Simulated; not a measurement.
Computed results, one entry a study.

**Simulated STM of Pt(111)-(2x1)-I, fcc site**

The cell holds 9 atoms: 8 Pt and 1 I. Cell: a = 5.544 Å, b = 2.772 Å, c = 26.093 Å, α = 90.0°, β = 90.0°, γ = 60.0°. Vacuum lies along c.

```yaml
method: plane-wave DFT, LDA, built-in PAW; Tersoff-Hamann images (and 3 further levels or steps)
program: unnamed code
settings_of_one_run: cutoff 420 eV, 12×24×1 k-mesh, Fermi-Dirac occupations, smearing width 0.05 eV, surface Pt(111)-(2x1)-I, fcc site, biases (-0.3, -1, -2, 0.3, 1, 2) V, heights (3.5) Å
cost: 6 runs, 34 min in all on 4 threads of Arm Neoverse V1, shared host (the runs of this entry)
notes: The program’s warnings: xc potential rough in thin density. The in-plane cell was held at the value typed in, not relaxed. Spin-orbit coupling is left out, which matters for the bands of elements this heavy.
work_function: 4.36 eV
filled_states_sample_bias_minus_0p3_v_setpoint_the_mean_density_at_3p5_a: corrugation 0.77 Å, highest over I
filled_states_sample_bias_minus_1_v_setpoint_the_mean_density_at_3p5_a: corrugation 0.79 Å, highest over I
filled_states_sample_bias_minus_2_v_setpoint_the_mean_density_at_3p5_a: corrugation 0.69 Å, highest over I
empty_states_sample_bias_plus_0p3_v_setpoint_the_mean_density_at_3p5_a: corrugation 1.00 Å, highest over I
empty_states_sample_bias_plus_1_v_setpoint_the_mean_density_at_3p5_a: corrugation 0.86 Å, highest over I
empty_states_sample_bias_plus_2_v_setpoint_the_mean_density_at_3p5_a: corrugation 0.65 Å, highest over I
```

The bright spots lie over I in the filled states and over I in the empty states, with corrugations from 0.65 to 1.00 Å. Atoms moved by up to 1.7 Å in the relaxation, so the end structure is to be read from its coordinates and not from the name.

[Logs are printed without paths, hosts, clocks, repeated set-up lines and the standing remarks that a program may print on its own settings, such as how far it seeks lower states.]

[Hosts, paths, dates, database ids (printed as entryN), source tags and the programs' standing remarks are cut or masked in the printed files.]
